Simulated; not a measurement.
## CrTe2 monolayer (2H): heat capacity C_V against temperature, fitted and tested on a withheld row

System: CrTe2 monolayer (2H), 1 Cr and 2 Te in the cell. Cell as run: a = 3.482, b = 3.482, c = 31.000 Å, angles 90.0, 90.0, 120.0°, 3 atoms. From the study “Lattice dynamics of CrTe2 monolayer (2H)”.

Method: DFT PBE, scalar-relativistic, plane waves, PAW. Settings shared by all rows: cutoff 420 eV, 12×12×1 k-mesh, 6×6×1 q-mesh, fixed occupations. Values taken over the cell's volume include its vacuum. The program's warnings: phonon interpolation lacks quadrupole term and symmetry narrowed by fft grid. Without the field, the optical modes at Γ span 103 to 331 cm⁻¹. The phonon runs are without spin polarisation, although Cr often carries a moment. In a sheet or slab the interpolated bending branch near Γ is rough, since the rotational sum rule isn't imposed. Spin-orbit coupling is left out, which can matter for the heavy elements here. The starting cell was built on a prototype and not taken from a measurement. These are harmonic frequencies at zero temperature: anharmonic shifts, linewidths and thermal expansion are left out.

Harmonic thermodynamic functions per atom, from the density of states. Interpolated from a 6×6×1 q mesh.

Computed values, one withheld:

| temperature (K) | heat capacity C_V (J/mol-atom/K) |
| --- | --- |
| 0 | 0.00 |
| 100 | 16.19 |
| 200 | 21.81 |
| 300 | 23.42 |
| 400 | 24.06 |
| 500 | 24.36 |
| 600 | 24.53 |
| 700 | 24.64 |
| 800 | 24.70 |
| 900 | 24.75 |
| 1000 | ? |

Q: Choose a law, fit it, and give the withheld heat capacity C_V (temperature = 1000 K).

**Law.** At high temperature the harmonic heat capacity approaches 3R as C_V = 3R (1 − Θ²/20T² + b/T⁴), a parabola in 1/T², with Θ the second-moment Debye temperature. Only rows above 0.85 × 3R are used. In symbols, C_V = c0 + c1 w + c2 w², w = 10⁴/T², with heat capacity C_V in J/mol-atom/K.

**Fit.** Least squares on 8 rows gives c0 = 24.9261, c1 = -14.4033 and c2 = 7.7526.

| temperature (K) | w | computed | fit | computed − fit |
| --- | --- | --- | --- | --- |
| 200 | 0.25 | 21.81 | 21.810 | 0.000 |
| 300 | 0.11111 | 23.42 | 23.421 | -0.001 |
| 400 | 0.0625 | 24.06 | 24.056 | 0.004 |
| 500 | 0.04 | 24.36 | 24.362 | -0.002 |
| 600 | 0.027778 | 24.53 | 24.532 | -0.002 |
| 700 | 0.020408 | 24.64 | 24.635 | 0.005 |
| 800 | 0.015625 | 24.70 | 24.703 | -0.003 |
| 900 | 0.012346 | 24.75 | 24.749 | 0.001 |

The intercept, 24.93, stands against 3R = 24.94 J/(mol K). From the linear term, Θ = √(−20 × 10⁴ c1 / c0) = 340 K.

**Prediction.** At temperature = 1000 K, w = 0.01, so the law predicts 24.783 J/mol-atom/K. The computed value is 24.78 J/mol-atom/K, within one unit of its last digit of the prediction. The row lies beyond the fitted rows, so this is an extrapolation. The miss is of the size of the rounding of the printed values.

Run time: 5.7 min on 8 threads of Intel Xeon 6975P-C (Granite Rapids), shared host (DFPT phonons, PBE, CrTe2, 3 atoms, k-mesh 12×12×1, cutoff 420 eV, q-mesh 6×6×1).

[Hosts, paths, dates, database ids (printed as entryN), source tags and the programs' standing remarks are cut or masked in the printed files.]
